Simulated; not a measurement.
## NaVS2 (P-3m1): Hubbard U and Hund's J by constrained RPA

Aim: U, U′ and J for the V t2g shell of NaVS2 (P-3m1).

Program: an electronic-structure code. Level of theory: non-magnetic LDA, then constrained RPA, plane waves, PAW. Results are calculated unless marked as measured.

**1. The starting structure**

It takes space group P-3m1 (No. 164, trigonal). Conventional cell: a = 3.549 Å, b = 3.549 Å, c = 6.688 Å, α = 90.00°, β = 90.00°, γ = 120.00°. Na has 6 S at 2.86 Å nearest. Nearest to V lie 6 S at 2.45 Å. S has 3 V at 2.45 Å and 3 Na at 2.86 Å nearest. Farther neighbours and most contacts between anions are not listed.

Coordinates:

```cif
data_structure
_symmetry_space_group_name_H-M 'P 1'
_symmetry_Int_Tables_number 1
_cell_length_a 3.5492
_cell_length_b 3.5492
_cell_length_c 6.6880
_cell_angle_alpha 90.000
_cell_angle_beta 90.000
_cell_angle_gamma 120.000
_cell_volume 72.96
loop_
_atom_site_label
_atom_site_type_symbol
_atom_site_fract_x
_atom_site_fract_y
_atom_site_fract_z
_atom_site_occupancy
Na1 Na 0.00000 0.00000 0.50000 1
V2 V 0.00000 0.00000 0.00000 1
S3 S 0.66667 0.33333 0.79796 1
S4 S 0.33333 0.66667 0.20204 1
```

The cell and positions are those that the Materials Project relaxed with its own functionals (PBE, PBE+U or r2SCAN), kept fixed. At the settings of the band run the largest force is still 0.35 eV/Å. The default PAW set here is soft_2. Its files were made with PBE.

**2. LDA bands and orbital weights**

This step: DFT, LDA, plane waves, PAW.

Contents of input.yaml:

```yaml
crystal:
  lattice:
    - [-2.50965903, 1.0e-08, -2.50965906]
    - [2.50965903, -2.50965906, 1.0e-08]
    - [-3.86134577, -3.86134572, 3.86134572]
  atoms:
    - { symbol: Na, position: [0.0, 0.0, 0.5] }
    - { symbol: V, position: [0.0, 0.0, 0.0] }
    - { symbol: S, position: [0.66666667, 0.33333333, 0.797958] }
    - { symbol: S, position: [0.33333333, 0.66666667, 0.202042] }
kpoints:
  mp_grid: { grid: [12, 12, 4] }
  band_path:
    path:
      - [[0.0, 0.0, 0.0], [0.5, 0.0, 0.0], [0.33333333, 0.33333333, 0.0], [0.0, 0.0, 0.0], [0.0, 0.0, 0.5], [0.5, 0.0, 0.5], [0.33333333, 0.33333333, 0.5], [0.0, 0.0, 0.5]]
      - [[0.5, 0.0, 0.5], [0.5, 0.0, 0.0]]
      - [[0.33333333, 0.33333333, 0.5], [0.33333333, 0.33333333, 0.0]]
    npoints: 10
hamiltonian:
  xc: lda
scf:
  occupations: { method: gaussian, width: 0.08 }
  n_extra_bands: 19
  max_iter: 150
output:
  eigenvalues: true
  forces: true
  stress: true
  fatbands: true
  write_density: true
  write_potential: true
  elf: true
  volumetric_format: npy
```

Launch:

```console
> dft run input.yaml --threads 4 --pin off --max-ram 9216MiB --backend cpu --events-out ev --progress --plain --runs-dir out
```

Numbers of over 12 decimals in the logs are rounded to 6 here.

The log of the run:

```text
scf.n_extra_bands = 19 over 17 filled bands (N_el = 34.0): the run solves 36 bands
Engine: dft, aarch64-unknown-linux-gnu
Pseudopotentials: kind: paw
Pseudopotential: Na, paw, valence charge 9, recommended cutoff 420 eV (normal), Na.paw
Pseudopotential: V, paw, valence charge 13, recommended cutoff 420 eV (normal), V.paw
Pseudopotential: S, paw, valence charge 6, recommended cutoff 420 eV (normal), S.paw
Functional definition: SPW92
  exchange = slater_x
  correlation = pw_c
Crystal: 4 atoms, lattice volume = 72.961 Å³
Basis set: ecut = 420 eV, 1409 PW (Γ)
Bands: 36, of which v1, the nominal top of the filled ones, is band 17 counted from 1 (16 counted from 0)
Symmetry: 12 space group operations
Space group: P-3m1 (ITA 164), of the structure as read, at distance tolerance 4.2e-5 Å
k-points: 69 of 576
Non-local potential: Na, projectors of the file, l = 0: 3, l = 1: 2, l = 2: 1
Non-local potential: V, projectors of the file, l = 0: 3, l = 1: 2, l = 2: 3, l = 3: 1
Non-local potential: S, projectors of the file, l = 0: 2, l = 1: 2, l = 2: 2
PAW form: soft (Blöchl's): semilocal exchange-correlation on the pseudo side does not see the compensation charge
PAW frozen core: Na, regenerated for the run's functional, and the local potential with it (the file was generated under x = pbe(κ = 0.804, μ = 0.219515), c = pbe(β = 0.066725))
PAW frozen core: V, regenerated for the run's functional, and the local potential with it (the file was generated under x = pbe(κ = 0.804, μ = 0.219515), c = pbe(β = 0.066725))
PAW frozen core: S, regenerated for the run's functional, and the local potential with it (the file was generated under x = pbe(κ = 0.804, μ = 0.219515), c = pbe(β = 0.066725))
PAW one-centre angular grid: Na, 110 points (default); XC on 64 Gauss nodes
PAW one-centre angular grid: V, 590 points (default); XC on 64 Gauss nodes
PAW one-centre angular grid: S, 110 points (default); XC on 64 Gauss nodes
Initial density: superposition of atomic densities (neutral atoms: chi_scale 0, normalization atom), corrected by the library's trained network
Initial wavefunctions: pseudopotential atomic-orbital guess
Functional: x = slater, c = lda
SCF iter   1: F=—  HF=-6070.073573 eV  |F-HF|=—  |Δ(HF+E_count)|=         —  Δρ=7.78e-3  dr2=3.54e-2  ethr=1.77e-3  ⟨swp⟩=5.0  Hψ=10671  notcnv=0  defer=438
preconditioner: auto → LDOS  [metal: Δε(μ)=0.007 eV  Ē_g=13.653 eV  σ=0.080 eV  W_gap=0.05  n_scr=22 (ndim 8)  ℏωp=18.4 eV  f_vac=0.023  D(μ)=2.75/eV (n_scr^D=22)  β→1.0]
SCF iter   2: F=—  HF=-6070.066934 eV  |F-HF|=—  |Δ(HF+E_count)|=   6.64e-3  Δρ=5.45e-3  dr2=9.63e-3  ethr=1.04e-4  ⟨swp⟩=2.0  Hψ=4565  notcnv=0  defer=822
SCF iter   3: F=—  HF=-6070.061902 eV  |F-HF|=—  |Δ(HF+E_count)|=   5.03e-3  Δρ=1.62e-3  dr2=7.36e-4  ethr=2.83e-5  ⟨swp⟩=2.0  Hψ=2987  notcnv=0  defer=822
SCF iter   4: F=—  HF=-6070.061632 eV  |F-HF|=—  |Δ(HF+E_count)|=   2.70e-4  Δρ=3.36e-4  dr2=4.71e-5  ethr=2.16e-6  ⟨swp⟩=2.4  Hψ=2697  notcnv=0  defer=822
SCF iter   5: F=—  HF=-6070.061620 eV  |F-HF|=—  |Δ(HF+E_count)|=   1.23e-5  Δρ=4.14e-5  dr2=1.52e-6  ethr=1.38e-7  ⟨swp⟩=2.1  Hψ=2409  notcnv=0  defer=822
SCF iter   6: F=—  HF=-6070.061620 eV  |F-HF|=—  |Δ(HF+E_count)|=   4.41e-8  Δρ=1.70e-5  dr2=2.06e-7  ethr=4.48e-9  ⟨swp⟩=2.0  Hψ=2098  notcnv=0  defer=822
SCF iter   7: F=-6070.061620 eV  HF=-6070.061620 eV  |F-HF|=1.67e-8  |Δ(HF+E_count)|=   3.36e-9  Δρ=5.99e-6  dr2=2.79e-8  ethr=2.94e-10  ⟨swp⟩=13.1  Hψ=15695  notcnv=0
SCF 1 converged in 7 iterations: F = -6070.061620 eV  dr2 = 2.79e-8
  greatest PAW one-centre occupation: 1.000 electrons in one spin orbital (limit 2), on the V atom at site 1 (counted from 0), in its partial waves of l = 0
NSCF: frozen V_eff on 93 k-points
SCF converged after 7 iterations
Free energy (F): -6070.061620 eV
Harris-Foulkes:  -6070.061620 eV  (|F-HF|=1.67e-8)
Internal energy: -6070.052576 eV  (E = F + TS)
E sigma→0 (E₀):  -6070.057098 eV
Entropy (-TS):   -0.009044 eV (-2.261 meV/atom)
Fermi energy:    7.844543 eV
--- Per-component energies (eV) ---
  E_band       = -437.616406
  E_kinetic    = 668.746918
  E_local      = -2972.920844  (includes V_loc(G=0)·N_el)
  E_nonlocal   = 134.024792
  E_hartree    = 1185.235008
  E_xc         = -359.601341
  E_vxc        = -389.488325  (∫ρ·V_xc dr)
  E_paw        = -2443.040344  (= ΣΔE_a)
  E_vpaw       = -248.457269  (= ΣTr[D̂ρ^β])
  E_aug_tail   = 0.000248  (compensation charges beyond the density's cutoff)
  E_ewald      = -2283.290448
  E_core_change = 0.793435  (= ΣΔE_core)
  E_smearing   = -0.009044  (= −TS)
  E_closure    = 0.000000  (closes the sum)
  Σ components = -6070.061620   (vs F -6070.061620, Δ=0.00e0)
--- Forces (eV/Å), atoms counted from 1 ---
  atom   1  Na     0.00000000     0.00000000     0.00000000
  atom   2  V      0.00000000     0.00000000     0.00000000
  atom   3  S     -0.19974409    -0.19974409     0.19974409
  atom   4  S      0.19974409     0.19974409    -0.19974409
  max |Σ_I F_I| component: 0.00e0 eV/Å
--- Stress (GPa, compression-positive) ---
       -9.414234       1.758881      -1.758881
        1.758881      -9.414235      -1.758881
       -1.758881      -1.758881      -9.414235
  P = ⅓ Tr σ = -9.4142 GPa (-94.142 kbar)
--- Band table (eV; the first three rows and the last of 69) ---
  k-point 0: bands = [... 13 lower, 5.9332, 6.7818, 6.7818, 7.4625, 7.4625, 7.7485, 10.1120, 10.1120, ... 15 higher]
  k-point 1: bands = [... 13 lower, 5.1994, 6.7540, 6.7540, 7.4625, 7.4625, 8.0406, 10.1586, 10.1586, ... 15 higher]
  k-point 2: bands = [... 13 lower, 4.4665, 6.7265, 6.7265, 7.4627, 7.4627, 8.1982, 10.2054, 10.2054, ... 15 higher]
  k-point 68: bands = [... 13 lower, 4.1632, 4.6216, 4.6216, 7.9013, 8.2103, 8.2103, 9.7307, 9.7307, ... 15 higher]
```

Wall time 5 s (4 threads of Arm Neoverse V1, shared host); peak memory 0.46 GiB.

Reading the cycles: dr2 is the Hartree energy of the density residual (eV), the measure of convergence; HF is the Harris–Foulkes estimate of the energy, which meets the free energy F at convergence.

This step gave:

```
pressure : -9.414 GPa
```

The electronic bands at the labelled points (eV, zero at the Fermi level):

| point | band 14 | band 15 | band 16 | band 17 | band 18 | band 19 | band 20 | band 21 |
| --- | --- | --- | --- | --- | --- | --- | --- | --- |
| Γ | -1.91 | -1.06 | -1.06 | -0.38 | -0.38 | -0.10 | 2.27 | 2.27 |
| halfway | -3.40 | -2.15 | -1.92 | -0.43 | 0.32 | 0.43 | 1.59 | 2.13 |
| M | -3.36 | -3.33 | -2.55 | -0.61 | 0.26 | 0.58 | 2.11 | 2.33 |
| halfway | -3.59 | -3.28 | -3.21 | -0.14 | 0.30 | 0.51 | 1.69 | 1.96 |
| K | -3.44 | -3.42 | -3.42 | 0.03 | 0.46 | 0.46 | 1.55 | 1.55 |
| halfway | -3.46 | -2.74 | -2.02 | -0.22 | 0.32 | 0.53 | 1.43 | 2.05 |
| Γ | -1.91 | -1.06 | -1.06 | -0.38 | -0.38 | -0.10 | 2.27 | 2.27 |
| halfway | -2.65 | -1.09 | -1.09 | -0.38 | -0.38 | 0.20 | 2.31 | 2.31 |
| A | -3.38 | -1.12 | -1.12 | -0.38 | -0.38 | 0.35 | 2.36 | 2.36 |
| halfway | -3.39 | -2.34 | -2.16 | -0.47 | 0.33 | 0.65 | 1.31 | 2.10 |
| L | -3.38 | -2.83 | -2.51 | -0.73 | 0.26 | 0.57 | 2.23 | 2.46 |
| halfway | -3.56 | -3.16 | -2.97 | -0.27 | 0.32 | 0.47 | 1.76 | 2.37 |
| H | -3.68 | -3.22 | -3.22 | 0.06 | 0.37 | 0.37 | 1.89 | 1.89 |
| halfway | -3.42 | -2.78 | -2.29 | -0.12 | 0.06 | 0.68 | 1.59 | 1.62 |
| A | -3.38 | -1.12 | -1.12 | -0.38 | -0.38 | 0.35 | 2.36 | 2.36 |
| jump to L | -3.38 | -2.83 | -2.51 | -0.73 | 0.26 | 0.57 | 2.23 | 2.46 |
| halfway | -3.37 | -3.06 | -2.53 | -0.66 | 0.26 | 0.57 | 2.28 | 2.29 |
| M | -3.36 | -3.33 | -2.55 | -0.61 | 0.26 | 0.58 | 2.11 | 2.33 |
| jump to H | -3.68 | -3.22 | -3.22 | 0.06 | 0.37 | 0.37 | 1.89 | 1.89 |
| halfway | -3.56 | -3.32 | -3.32 | 0.05 | 0.41 | 0.41 | 1.71 | 1.71 |
| K | -3.44 | -3.42 | -3.42 | 0.03 | 0.46 | 0.46 | 1.55 | 1.55 |

Of the projections kept (V 3d, S 3p), the largest for each band there; the rest of the weight can lie on other orbitals:

| point | band 14 | band 15 | band 16 | band 17 | band 18 | band 19 | band 20 | band 21 |
| --- | --- | --- | --- | --- | --- | --- | --- | --- |
| Γ | S 3p 0.98 | S 3p 0.99 | S 3p 0.99 | V 3d 0.97 | V 3d 0.97 | V 3d 0.81 | V 3d 0.51 | V 3d 0.51 |
| M | S 3p 0.59 | S 3p 0.97 | S 3p 0.97 | V 3d 0.82 | V 3d 0.99 | V 3d 0.91 | V 3d 0.57 | V 3d 0.58 |
| K | S 3p 0.96 | S 3p 0.77 | S 3p 0.77 | V 3d 0.93 | V 3d 0.85 | V 3d 0.85 | V 3d 0.64 | V 3d 0.64 |
| Γ | S 3p 0.98 | S 3p 0.99 | S 3p 0.99 | V 3d 0.97 | V 3d 0.97 | V 3d 0.81 | V 3d 0.51 | V 3d 0.51 |
| A | S 3p 0.68 | S 3p 0.99 | S 3p 0.99 | V 3d 0.97 | V 3d 0.97 | V 3d 0.79 | V 3d 0.51 | V 3d 0.51 |
| L | S 3p 0.60 | S 3p 0.97 | S 3p 0.97 | V 3d 0.83 | V 3d 0.99 | V 3d 0.92 | V 3d 0.58 | V 3d 0.66 |

ELF in the ac plane at fractional y = 0.000, with atoms of Na and V within 0.2 Å of it. It is the smooth field of the valence electrons, not physical close to the nuclei.

Values, 24 rows by 14 columns, each cell a mean:
```
0.73 0.74 0.64 0.29 0.11 0.18 0.27 0.29 0.25 0.16 0.12 0.38 0.67 0.74
0.70 0.64 0.44 0.19 0.18 0.34 0.47 0.50 0.45 0.31 0.16 0.24 0.49 0.66
0.36 0.30 0.19 0.19 0.38 0.57 0.66 0.68 0.65 0.55 0.32 0.17 0.21 0.32
0.13 0.13 0.17 0.32 0.56 0.69 0.74 0.74 0.73 0.68 0.50 0.27 0.16 0.13
0.13 0.16 0.24 0.42 0.62 0.72 0.75 0.75 0.75 0.71 0.58 0.37 0.22 0.15
0.13 0.16 0.24 0.41 0.59 0.69 0.73 0.74 0.73 0.68 0.55 0.36 0.22 0.15
0.08 0.10 0.16 0.32 0.52 0.65 0.70 0.72 0.70 0.63 0.48 0.27 0.15 0.09
0.03 0.03 0.05 0.14 0.35 0.53 0.63 0.65 0.62 0.50 0.29 0.11 0.04 0.03
0.20 0.13 0.05 0.04 0.13 0.33 0.48 0.52 0.46 0.29 0.10 0.03 0.06 0.15
0.56 0.51 0.31 0.07 0.03 0.11 0.24 0.29 0.22 0.09 0.03 0.12 0.36 0.53
0.44 0.55 0.57 0.26 0.03 0.03 0.07 0.09 0.06 0.03 0.05 0.35 0.58 0.53
0.21 0.42 0.60 0.38 0.04 0.02 0.03 0.04 0.03 0.02 0.09 0.47 0.58 0.37
0.38 0.52 0.59 0.30 0.03 0.02 0.06 0.07 0.05 0.02 0.06 0.39 0.59 0.49
0.59 0.58 0.42 0.12 0.02 0.07 0.17 0.21 0.15 0.06 0.03 0.18 0.47 0.58
0.32 0.23 0.10 0.03 0.09 0.25 0.41 0.46 0.39 0.22 0.06 0.04 0.12 0.26
0.03 0.03 0.03 0.10 0.29 0.49 0.60 0.63 0.59 0.46 0.23 0.08 0.03 0.03
0.05 0.07 0.12 0.26 0.47 0.62 0.69 0.70 0.68 0.60 0.42 0.22 0.11 0.06
0.13 0.15 0.23 0.39 0.58 0.69 0.73 0.74 0.72 0.67 0.54 0.35 0.21 0.14
0.14 0.17 0.25 0.43 0.62 0.71 0.75 0.75 0.74 0.70 0.58 0.38 0.23 0.16
0.12 0.14 0.19 0.36 0.58 0.71 0.74 0.75 0.74 0.69 0.54 0.31 0.18 0.13
0.26 0.22 0.16 0.22 0.44 0.62 0.69 0.71 0.69 0.60 0.38 0.19 0.17 0.23
0.62 0.54 0.35 0.17 0.23 0.42 0.54 0.57 0.52 0.39 0.20 0.20 0.39 0.57
0.74 0.73 0.61 0.26 0.12 0.21 0.31 0.34 0.29 0.19 0.13 0.35 0.65 0.74
0.69 0.74 0.69 0.34 0.10 0.13 0.20 0.22 0.19 0.12 0.13 0.44 0.71 0.73
```
Columns run along a (3.5 Å), rows up along c (6.7 Å). Atoms in or near the plane, at fractional coordinates: Na at (0.00, 0.50), V at (0.00, 0.00).

Electrostatic potential energy in the ac plane at fractional y = 0.000, with atoms of Na and V within 0.2 Å of it. With pseudopotentials it is smooth inside the atoms' cores, unlike the true potential.

Values in eV, 24 rows by 14 columns, each cell a mean:
```
-18 -22 -25 -14   1   7   9  10   9   7  -2 -18 -25 -21
-24 -24 -20  -6   4   8   9   9   9   7   3 -10 -21 -24
-16 -12  -5   3   7   8   8   8   8   8   6   2  -6 -13
  2   3   6   7   8   7   6   6   6   7   8   7   5   3
  8   8   9   9   9   7   5   5   6   7   9   9   9   8
 10  10  10  10   9   8   6   6   7   8  10  10  10  10
 10  10  10  10  10   9   8   8   8   9  10  10  10  10
  8   8   9   9  10  10  10  10  10  10  10   9   8   8
  2   4   6   8   9  10  10  10  10  10   9   7   5   3
-18 -11  -1   5   8   9  10  10  10   9   7   4  -3 -13
-42 -37 -17   1   7   9  10  10   9   8   6  -2 -22 -40
-42 -42 -26  -2   6   8   9  10   9   8   5  -6 -31 -42
-42 -40 -20   0   6   8  10  10   9   8   5  -3 -26 -41
-28 -20  -5   4   7   9  10  10  10   9   7   2  -8 -23
 -1   1   4   7   9  10  10  10  10  10   8   7   4   0
  7   7   8   9  10  10  10  10  10  10  10   9   8   7
  9   9  10  10  10   9   9   8   9   9  10  10  10   9
 10  10  10  10   9   8   7   6   7   8  10  10  10  10
  9   9  10  10   9   7   5   5   6   8   9  10  10   9
  4   5   7   8   8   7   6   5   6   7   8   8   6   5
-10  -7  -1   5   7   8   7   7   7   8   7   4  -2  -8
-23 -22 -16  -3   5   8   9   9   8   7   4  -6 -17 -23
-20 -23 -24 -13   2   7   9  10   9   7  -1 -17 -25 -22
-15 -20 -25 -17   0   7   9  10   9   6  -3 -21 -24 -19
```
Columns run along a (3.5 Å; values clipped at the 3rd and 97th percentile), rows up along c (6.7 Å). Atoms in or near the plane, at fractional coordinates: Na at (0.00, 0.50), V at (0.00, 0.00).

(Continued in part 2 of 2.)

[Paths, hosts, dates, memory and timing lines, banners, echoed tables and standing remarks are left out of the program output.]

[Logs are printed without paths, hosts, clocks, repeated set-up lines and the standing remarks that a program may print on its own settings, such as how far it seeks lower states.]

[Runs of the session that timed out or met a known fault of the program may be left out.]

[Hosts, paths, dates, database ids (printed as entryN), source tags and the programs' standing remarks are cut or masked in the printed files.]
